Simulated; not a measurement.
# CdS (Hawleyite, F-43m): thermal expansion under pressure, part 3 of 4

How does compression alter the response of CdS (Hawleyite) to heat?

DFT RPBE, scalar-relativistic, plane waves, PAW.

So far. Step 2 (Probe on a coarse mesh): The start is under 5.1 GPa at this level and looks like an insulator or semiconductor on this mesh. Step 5 (Relaxing to small residual forces and stress): The residual pressure is -0.0096 GPa, small enough for phonons.

**8. Phonons on strained cells, pressure 2 GPa**

Thermal expansion follows from how the free energy of the vibrations (and of the electrons in a metal) changes with strain, so the program makes strained cells, their phonons and a fit in one run.

The input, input.yaml:

```yaml
crystal:
  lattice:
    - [0.0, 2.9652938646, 2.9652938646]
    - [2.9652938646, 0.0, 2.9652938646]
    - [2.9652938646, 2.9652938646, 0.0]
  atoms:
    - { symbol: Cd, position: [0.0, 0.0, 0.0] }
    - { symbol: S, position: [0.25, 0.25, 0.25] }
kpoints:
  mp_grid: { grid: [8, 8, 8] }
hamiltonian:
  xc: rpbe
scf:
  occupations: { method: fixed }
output:
  eigenvalues: true
phonons:
  method: dfpt
  qmesh: [4, 4, 4]
  temperatures: { t_max: 800.0, t_step: 50 }
  thermal_expansion: { pressure: 2.0 }
```

On the command line:

```sh
$ dft run input.yaml --threads 4 --pin off --max-ram 8192MiB --backend cpu --events-out ev --progress --plain --runs-dir out
```

Numbers of over 12 decimals in the logs are rounded to 6 here.

The program printed:

```text
Warning: phonons: the dynamical matrix that this run interpolates holds no multipole term above the dipole-dipole one, and a site of this crystal is no centre of inversion, so its interpolated transverse optical and acoustic branches and sound speeds can stay off near Gamma, and the density of states and the thermodynamics with them. What a run solves at a wave vector of phonons.qpoints, Gamma apart, where the deck admits one, is free of this, and under fd what a larger phonons.supercell samples
[...]
Crystal: 2 atoms, lattice volume = 52.147 Å³
Basis set: ecut = 487.2 eV, 1243 PW (Γ), exchange–correlation on 64×64×64 points (8 copies of the dense FFT grid, shifted against one another)
Bands: 17, of which v1, the nominal top of the filled ones, is band 13 counted from 1 (12 counted from 0)
Symmetry: 24 space group operations
[...]
k-points: 29 of 512 (time reversal used)
[...]
SCF iter   1: F=—  HF=-9169.590809 eV  |F-HF|=—  |Δ(HF+E_count)|=         —  Δρ=3.48e-3  dr2=5.54e-3  ethr=1.77e-3  ⟨swp⟩=4.9  Hψ=2126  notcnv=0  defer=53
[...]
SCF iter   8: F=-9169.590626 eV  HF=-9169.590626 eV  |F-HF|=7.28e-12  |Δ(HF+E_count)|=  6.37e-11  Δρ=2.12e-7  dr2=1.89e-11  ethr=1.00e-12  ⟨swp⟩=6.6  Hψ=2941  notcnv=0
SCF 1 converged in 8 iterations: F = -9169.590626 eV  dr2 = 1.89e-11
[...]
relax step   1: F+E_penalty+E_count = -9169.59062628 eV  Δ(F+E_penalty+E_count) = +0.000e0 eV  max|allowed force component| = 1.850e-16 eV/Å  Δτ_max = 0.0000 Å  (8 SCF iters, accepted)
SCF converged after 8 iterations
Free energy (F): -9169.590626 eV
[...]
Internal energy: -9169.590626 eV  (E = F + TS)
E sigma→0 (E₀):  -9169.590626 eV
Fermi energy:    6.349998 eV
[...]
--- Stress (GPa, compression-positive) ---
        1.981227      -0.000000      -0.000000
       -0.000000       1.981227       0.000000
       -0.000000       0.000000       1.981227
  P = ⅓ Tr σ = 1.9812 GPa (19.812 kbar)
--- Band table (eV; the first three rows and the last of 29) ---
  k-point 0: bands = [... 9 lower, -0.7973, 6.3500, 6.3500, 6.3500, 7.5729, 12.9730, 12.9730, 12.9730]
  k-point 1: bands = [... 9 lower, -0.7980, 5.4011, 6.2412, 6.2412, 8.3657, 12.7271, 13.1572, 13.1572]
  k-point 2: bands = [... 9 lower, -0.7931, 4.0270, 5.9949, 5.9949, 9.1621, 12.7233, 13.4484, 13.4484]
  k-point 28: bands = [... 9 lower, -0.2427, 2.7305, 4.3413, 4.3724, 11.6252, 11.9569, 13.6167, 14.5910]
── thermal expansion: 3 new cells, 3 in all ──
thermal expansion: relaxation of cell 2
thermal expansion: relaxation of cell 3
── thermal expansion: 2 new cells, 5 in all ──
thermal expansion: relaxation of cell 4
thermal expansion: lower-state search of cell 4
thermal expansion: phonons of cell 4
thermal expansion: relaxation of cell 5
thermal expansion: phonons of cell 5
── thermal expansion: 5 new cells, 10 in all ──
thermal expansion: relaxation of cell 6
thermal expansion: relaxation of cell 7
thermal expansion: relaxation of cell 8
thermal expansion: relaxation of cell 9
thermal expansion: relaxation of cell 10
thermal expansion: phonons of cell 6
thermal expansion: phonons of cell 7
--- Relaxed structure (1 steps of the walk, 1 accepted, 0 SCFs on fresh bases) ---
  F+E_penalty+E_count = -9169.59062628 eV   max|allowed force component| = 1.850e-16 eV/Å
  atoms:
    - { symbol: Cd, position: [0.0, 0.0, 0.0] }
    - { symbol: S, position: [0.25, 0.25, 0.25] }
--- Thermal expansion: 10 cells in 3 rounds, 2 GPa ---
  no lower state was reached at cell 4
  without vibrations: a 4.19309, b 4.19309, c 4.19309 Å, V 52.1300 Å³, B 55.97 GPa
  at 0 K: a 4.19911, b 4.19911, c 4.19911 Å, V 52.3548 Å³, B 55.14 GPa
  zero-point expansion: a +0.144, b +0.144, c +0.144, V +0.431 %
      T/K        a/Å        b/Å        c/Å       V/Å³ | expansion of a, b, c, V (1e-6/K)   | that of V in the mean from 25 °C | C_P, C_V (J/mol K of the cell) | B_T, B_S (GPa)
     0.00    4.19911    4.19911    4.19911    52.3548 |    0.00    0.00    0.00    0.00 |    7.53 |     0.000     0.000 |    55.14    55.14
   100.00    4.19878    4.19878    4.19878    52.3424 |    1.13    1.13    1.13    3.40 |   12.52 |    31.405    31.403 |    54.53    54.53
   200.00    4.20010    4.20010    4.20010    52.3920 |    4.54    4.54    4.54   13.61 |   15.65 |    43.269    43.206 |    53.37    53.45
   298.15    4.20226    4.20226    4.20226    52.4726 |    5.75    5.75    5.75   17.24 |       - |    46.785    46.639 |    52.17    52.34
   350.00    4.20355    4.20355    4.20355    52.5211 |    6.12    6.12    6.12   18.37 |   17.84 |    47.683    47.491 |    51.54    51.75
   450.00    4.20624    4.20624    4.20624    52.6221 |    6.66    6.66    6.66   19.98 |   18.77 |    48.702    48.415 |    50.32    50.61
   550.00    4.20914    4.20914    4.20914    52.7308 |    7.09    7.09    7.09   21.26 |   19.54 |    49.284    48.897 |    49.10    49.49
   650.00    4.21220    4.21220    4.21220    52.8461 |    7.47    7.47    7.47   22.41 |   20.23 |    49.675    49.177 |    47.90    48.39
   750.00    4.21543    4.21543    4.21543    52.9676 |    7.84    7.84    7.84   23.52 |   20.88 |    49.973    49.355 |    46.72    47.30
   800.00    4.21710    4.21710    4.21710    53.0307 |    8.02    8.02    8.02   24.07 |   21.19 |    50.103    49.420 |    46.13    46.77
  the static fit leaves 0.001 meV an atom of the energies and, of the stresses, 0.000 GPa of each cell's largest along a strain (root mean squares over the cells), whose Pulay part it has at -0.018 GPa
  vibrations' free energy: its fit passes through its cells
  the electrons' free energy at temperature is not in it: every band gap is over 0.83 eV
  free energies summed between the sampled wave vectors
  estimated error of the fitted expansion in any direction: up to 0.070e-6/K, at 800 K, with few degrees of freedom (an estimate, not a bound: it was exceeded on models of known expansion)
  by sums over the sampled wave vectors an expansion of the volume parts by up to 1.12e-6/K
  by a static energy of one degree less an expansion of the volume parts by up to 0.01e-6/K
  the FFT grids of the static calculations differ: 30 × 30 × 30, 32 × 32 × 32
  band gaps on the cells' k-points are 1.149 to 1.289 eV
```

The job ended after 11 min (4 threads of Arm Neoverse V2, shared host; peak memory 1.4 GiB; 41 min of CPU time).

Numbers from this step:

```yaml
pressure: 1.981 GPa
gap_on_the_k_mesh: 1.223 eV
volume_expansion_coefficient_at_298_k: 17.24 1e-6/K
c_p_at_298_k: 23.39 J/mol-atom/K
entropy_at_298_k: 37.28 J/mol-atom/K
isothermal_bulk_modulus_at_298_k: 52.17 GPa
grueneisen_parameter_at_298_k: 0.6093
volume_at_298_k: 26.24 Å³/atom
principal_linear_expansion_coefficients_at_298_k: 5.746, 5.746, 5.746 1e-6/K
```

Strained cells of the study; zero-point energy where phonons were solved; the pressures are stresses at a fixed cutoff and can carry an offset from the finite basis. Expansion cells, by row:

| cell | \|a\| (Å) | \|b\| (Å) | \|c\| (Å) | V (Å³/atom) | E - E_lowest (meV/atom) | pressure, compression positive (GPa) | gap (eV) | zero-point energy (meV/atom) |
| --- | --- | --- | --- | --- | --- | --- | --- | --- |
| 1 | 4.194 | 4.194 | 4.194 | 26.07 | 5.984 | 1.963 | 1.223 | - |
| 2 | 4.227 | 4.227 | 4.227 | 26.7 | 0.736 | 0.696 | 1.169 | - |
| 3 | 4.16 | 4.16 | 4.16 | 25.46 | 16.25 | 3.371 | 1.275 | - |
| 4 | 4.193 | 4.193 | 4.193 | 26.07 | 6.019 | 1.969 | 1.223 | 30.84 |
| 5 | 4.214 | 4.214 | 4.214 | 26.46 | 2.152 | 1.159 | 1.19 | 30.26 |
| 6 | 4.204 | 4.204 | 4.204 | 26.26 | 3.888 | 1.567 | 1.207 | 30.55 |
| 7 | 4.224 | 4.224 | 4.224 | 26.65 | 1.001 | 0.8 | 1.174 | 29.98 |
| 8 | 4.152 | 4.152 | 4.152 | 25.3 | 19.72 | 3.755 | 1.289 | - |
| 9 | 4.173 | 4.173 | 4.173 | 25.68 | 11.85 | 2.833 | 1.256 | - |
| 10 | 4.24 | 4.24 | 4.24 | 26.94 | 0 | 0.258 | 1.149 | - |

Quasi-harmonic; a, b, c are the run's own cell vectors. Expansion, by row:

| T (K) | a (Å) | b (Å) | c (Å) | alpha (deg) | beta (deg) | gamma (deg) | cell volume (Å³/cell) | alpha_a (1e-6/K) | alpha_b (1e-6/K) | alpha_c (1e-6/K) | alpha_V (1e-6/K) | C_P (J/mol-atom/K) | C_V (J/mol-atom/K) | S (J/mol-atom/K) | B_T (GPa) | B_S (GPa) | Grueneisen | extrapolation | fit error (1e-6/K) |
| --- | --- | --- | --- | --- | --- | --- | --- | --- | --- | --- | --- | --- | --- | --- | --- | --- | --- | --- | --- |
| 0 | 4.199 | 4.199 | 4.199 | 60 | 60 | 60 | 52.35 | 0 | 0 | 0 | 0 | 0 | 0 | 0 | 55.14 | 55.14 | - | 0 | 0 |
| 50 | 4.199 | 4.199 | 4.199 | 60 | 60 | 60 | 52.35 | -1.7 | -1.7 | -1.7 | -5.09 | 9.071 | 9.07 | 6.668 | 54.97 | 54.98 | -0.487 | 0 | 0 |
| 100 | 4.199 | 4.199 | 4.199 | 60 | 60 | 60 | 52.34 | 1.13 | 1.13 | 1.13 | 3.4 | 15.7 | 15.7 | 15.12 | 54.53 | 54.53 | 0.186 | 0 | 0 |
| 150 | 4.199 | 4.199 | 4.199 | 60 | 60 | 60 | 52.36 | 3.31 | 3.31 | 3.31 | 9.94 | 19.61 | 19.6 | 22.31 | 53.97 | 54 | 0.432 | 0 | 0.01 |
| 200 | 4.2 | 4.2 | 4.2 | 60 | 60 | 60 | 52.39 | 4.54 | 4.54 | 4.54 | 13.61 | 21.63 | 21.6 | 28.26 | 53.37 | 53.45 | 0.531 | 0 | 0.01 |
| 250 | 4.201 | 4.201 | 4.201 | 60 | 60 | 60 | 52.43 | 5.27 | 5.27 | 5.27 | 15.81 | 22.75 | 22.69 | 33.22 | 52.76 | 52.88 | 0.58 | 0 | 0.01 |
| 298.1 | 4.202 | 4.202 | 4.202 | 60 | 60 | 60 | 52.47 | 5.75 | 5.75 | 5.75 | 17.24 | 23.39 | 23.32 | 37.28 | 52.17 | 52.34 | 0.609 | 0 | 0.02 |
| 300 | 4.202 | 4.202 | 4.202 | 60 | 60 | 60 | 52.47 | 5.76 | 5.76 | 5.76 | 17.28 | 23.41 | 23.34 | 37.43 | 52.15 | 52.31 | 0.61 | 0 | 0.02 |
| 350 | 4.204 | 4.204 | 4.204 | 60 | 60 | 60 | 52.52 | 6.12 | 6.12 | 6.12 | 18.37 | 23.84 | 23.75 | 41.07 | 51.54 | 51.75 | 0.63 | 0 | 0.02 |
| 400 | 4.205 | 4.205 | 4.205 | 60 | 60 | 60 | 52.57 | 6.41 | 6.41 | 6.41 | 19.24 | 24.14 | 24.02 | 44.28 | 50.93 | 51.18 | 0.646 | 0 | 0.02 |
| 450 | 4.206 | 4.206 | 4.206 | 60 | 60 | 60 | 52.62 | 6.66 | 6.66 | 6.66 | 19.98 | 24.35 | 24.21 | 47.13 | 50.32 | 50.61 | 0.658 | 0 | 0.02 |
| 500 | 4.208 | 4.208 | 4.208 | 60 | 60 | 60 | 52.68 | 6.88 | 6.88 | 6.88 | 20.64 | 24.51 | 24.34 | 49.71 | 49.71 | 50.05 | 0.668 | 0 | 0.02 |
| 550 | 4.209 | 4.209 | 4.209 | 60 | 60 | 60 | 52.73 | 7.09 | 7.09 | 7.09 | 21.26 | 24.64 | 24.45 | 52.05 | 49.1 | 49.49 | 0.678 | 0 | 0.01 |
| 600 | 4.211 | 4.211 | 4.211 | 60 | 60 | 60 | 52.79 | 7.28 | 7.28 | 7.28 | 21.84 | 24.75 | 24.53 | 54.2 | 48.5 | 48.94 | 0.686 | 0 | 0.01 |
| 650 | 4.212 | 4.212 | 4.212 | 60 | 60 | 60 | 52.85 | 7.47 | 7.47 | 7.47 | 22.41 | 24.84 | 24.59 | 56.18 | 47.9 | 48.39 | 0.695 | 0 | 0.02 |
| 700 | 4.214 | 4.214 | 4.214 | 60 | 60 | 60 | 52.91 | 7.66 | 7.66 | 7.66 | 22.97 | 24.92 | 24.64 | 58.03 | 47.31 | 47.84 | 0.703 | 0 | 0.03 |
| 750 | 4.215 | 4.215 | 4.215 | 60 | 60 | 60 | 52.97 | 7.84 | 7.84 | 7.84 | 23.52 | 24.99 | 24.68 | 59.75 | 46.72 | 47.3 | 0.71 | 0 | 0.05 |
| 800 | 4.217 | 4.217 | 4.217 | 60 | 60 | 60 | 53.03 | 8.02 | 8.02 | 8.02 | 24.07 | 25.05 | 24.71 | 61.36 | 46.13 | 46.77 | 0.718 | 0 | 0.07 |

Table of expansion coefficient by temperature; values in 1e-6/K:

| temperature (K) | volume | principal 1 |
| --- | --- | --- |
| 0 | 0 | 0 |
| 50 | -5.09 | -1.7 |
| 100 | 3.4 | 1.13 |
| 150 | 9.94 | 3.31 |
| 200 | 13.6 | 4.54 |
| 250 | 15.8 | 5.27 |
| 298 | 17.2 | 5.75 |
| 300 | 17.3 | 5.76 |
| 350 | 18.4 | 6.12 |
| 400 | 19.2 | 6.41 |
| 450 | 20.0 | 6.66 |
| 500 | 20.6 | 6.88 |
| 550 | 21.3 | 7.09 |
| 600 | 21.8 | 7.28 |
| 650 | 22.4 | 7.47 |
| 700 | 23.0 | 7.66 |
| 750 | 23.5 | 7.84 |
| 800 | 24.1 | 8.02 |

At 298 K the volume expansion is 17.2 × 10⁻⁶/K and B_T is 52.2 GPa. The program raised the cutoff to 487.2 eV by itself: with no cutoff typed, the study takes about 1.16 times the default for its relaxations and scales it with the volume for the phonons.

**9. Relaxation under pressure, pressure 10 GPa**

The study at pressure needs a start near its own equilibrium, so the cell is first relaxed to that pressure.

The input, input.yaml:

```yaml
crystal:
  lattice:
    - [0.0, 3.003914195, 3.003914195]
    - [3.003914195, 0.0, 3.003914195]
    - [3.003914195, 3.003914195, 0.0]
  atoms:
    - { symbol: Cd, position: [0.0, 0.0, 0.0] }
    - { symbol: S, position: [0.25, 0.25, 0.25] }
kpoints:
  mp_grid: { grid: [8, 8, 8] }
hamiltonian:
  xc: rpbe
scf:
  occupations: { method: fixed }
output:
  forces: true
  stress: true
  eigenvalues: true
relax:
  adjacent_minimum: "off"
  f_tol: 0.001
  max_steps: 60
  cell: { stress_tol: 0.05, p_target: 10.0 }
```

The program printed:

```text
[...]
Crystal: 2 atoms, lattice volume = 54.212 Å³
Basis set: ecut = 420 eV, 1067 PW (Γ), exchange–correlation on 60×60×60 points (8 copies of the dense FFT grid, shifted against one another)
Bands: 17, of which v1, the nominal top of the filled ones, is band 13 counted from 1 (12 counted from 0)
Symmetry: 24 space group operations
[...]
k-points: 29 of 512 (time reversal used)
[...]
k-point 28: bands = [... 9 lower, 1.2830, 3.7782, 5.4305, 5.5668, 13.4985, 13.6901, 15.4051, 16.1369]
--- Relaxed structure (3 steps of the walk, 3 accepted, 1 SCFs on fresh bases) ---
[...]
cell:  # Å, volume = 46.6162 Å³
    - [0, 2.856509, 2.856509]
    - [2.856509, 0, 2.856509]
    - [2.856509, 2.856509, 0]
  atoms:
    - { symbol: Cd, position: [0, 0, 0] }
    - { symbol: S, position: [0.250000, 0.250000, 0.250000] }
[key lines of the parts left out:]
SCF converged after 6 iterations
Free energy (F): -9169.394587 eV
Fermi energy:    7.943718 eV
P = ⅓ Tr σ = 10.0058 GPa (100.058 kbar)
```

Elapsed: 2.7 s, on 4 threads; peak memory 0.35 GiB.

Relaxation path:

| step | energy less that of the first step (eV) | largest force component (eV/Å) | pressure (GPa) | volume (Å³) |
| --- | --- | --- | --- | --- |
| 1 | 0.0000 | 0.0000 | -0.01 | 54.21 |
| 2 | 0.2011 | 0.0000 | 9.93 | 46.66 |
| 3 | 0.2040 | 0.0000 | 10.02 | 46.62 |
| 4* | 0.2059 | 0.0000 | 10.01 | 46.62 |

Relaxation steps marked * repeat the geometry before them on a plane-wave basis chosen anew for their cell, so energy and pressure can jump there.

The run keeps the 24 symmetry operations that it works with, so distortions that break them were not tested.

| conventional cell, symmetrised | before | after | change |
| --- | --- | --- | --- |
| a (Å) | 6.008 | 5.713 | -4.9 % |
| b (Å) | 6.008 | 5.713 | -4.9 % |
| c (Å) | 6.008 | 5.713 | -4.9 % |
| volume (Å³/atom) | 27.11 | 23.31 | -14.0 % |

Final coordinates:

```xyz
2
Lattice="0.0000 2.8565 2.8565 2.8565 0.0000 2.8565 2.8565 2.8565 0.0000" Properties=species:S:1:pos:R:3 pbc="T T T"
Cd    0.0000    0.0000    0.0000
S     1.4283    1.4283    1.4283
```

Numbers from this step:

| Item | Value |
| --- | --- |
| pressure | 10.01 GPa |
| gap on the k-mesh | 1.459 eV |
| volume per atom | 23.31 Å³ |

The cell shrank by 14.0 % in volume.

(Part 3 of 4 ends here.)

[Logs are printed without paths, hosts, clocks, repeated set-up lines and the standing remarks that a program may print on its own settings, such as how far it seeks lower states.]

[Hosts, paths, dates, database ids (printed as entryN), source tags and the programs' standing remarks are cut or masked in the printed files.]

[A step with changed settings may run another functional than the one named; its input shows which.]
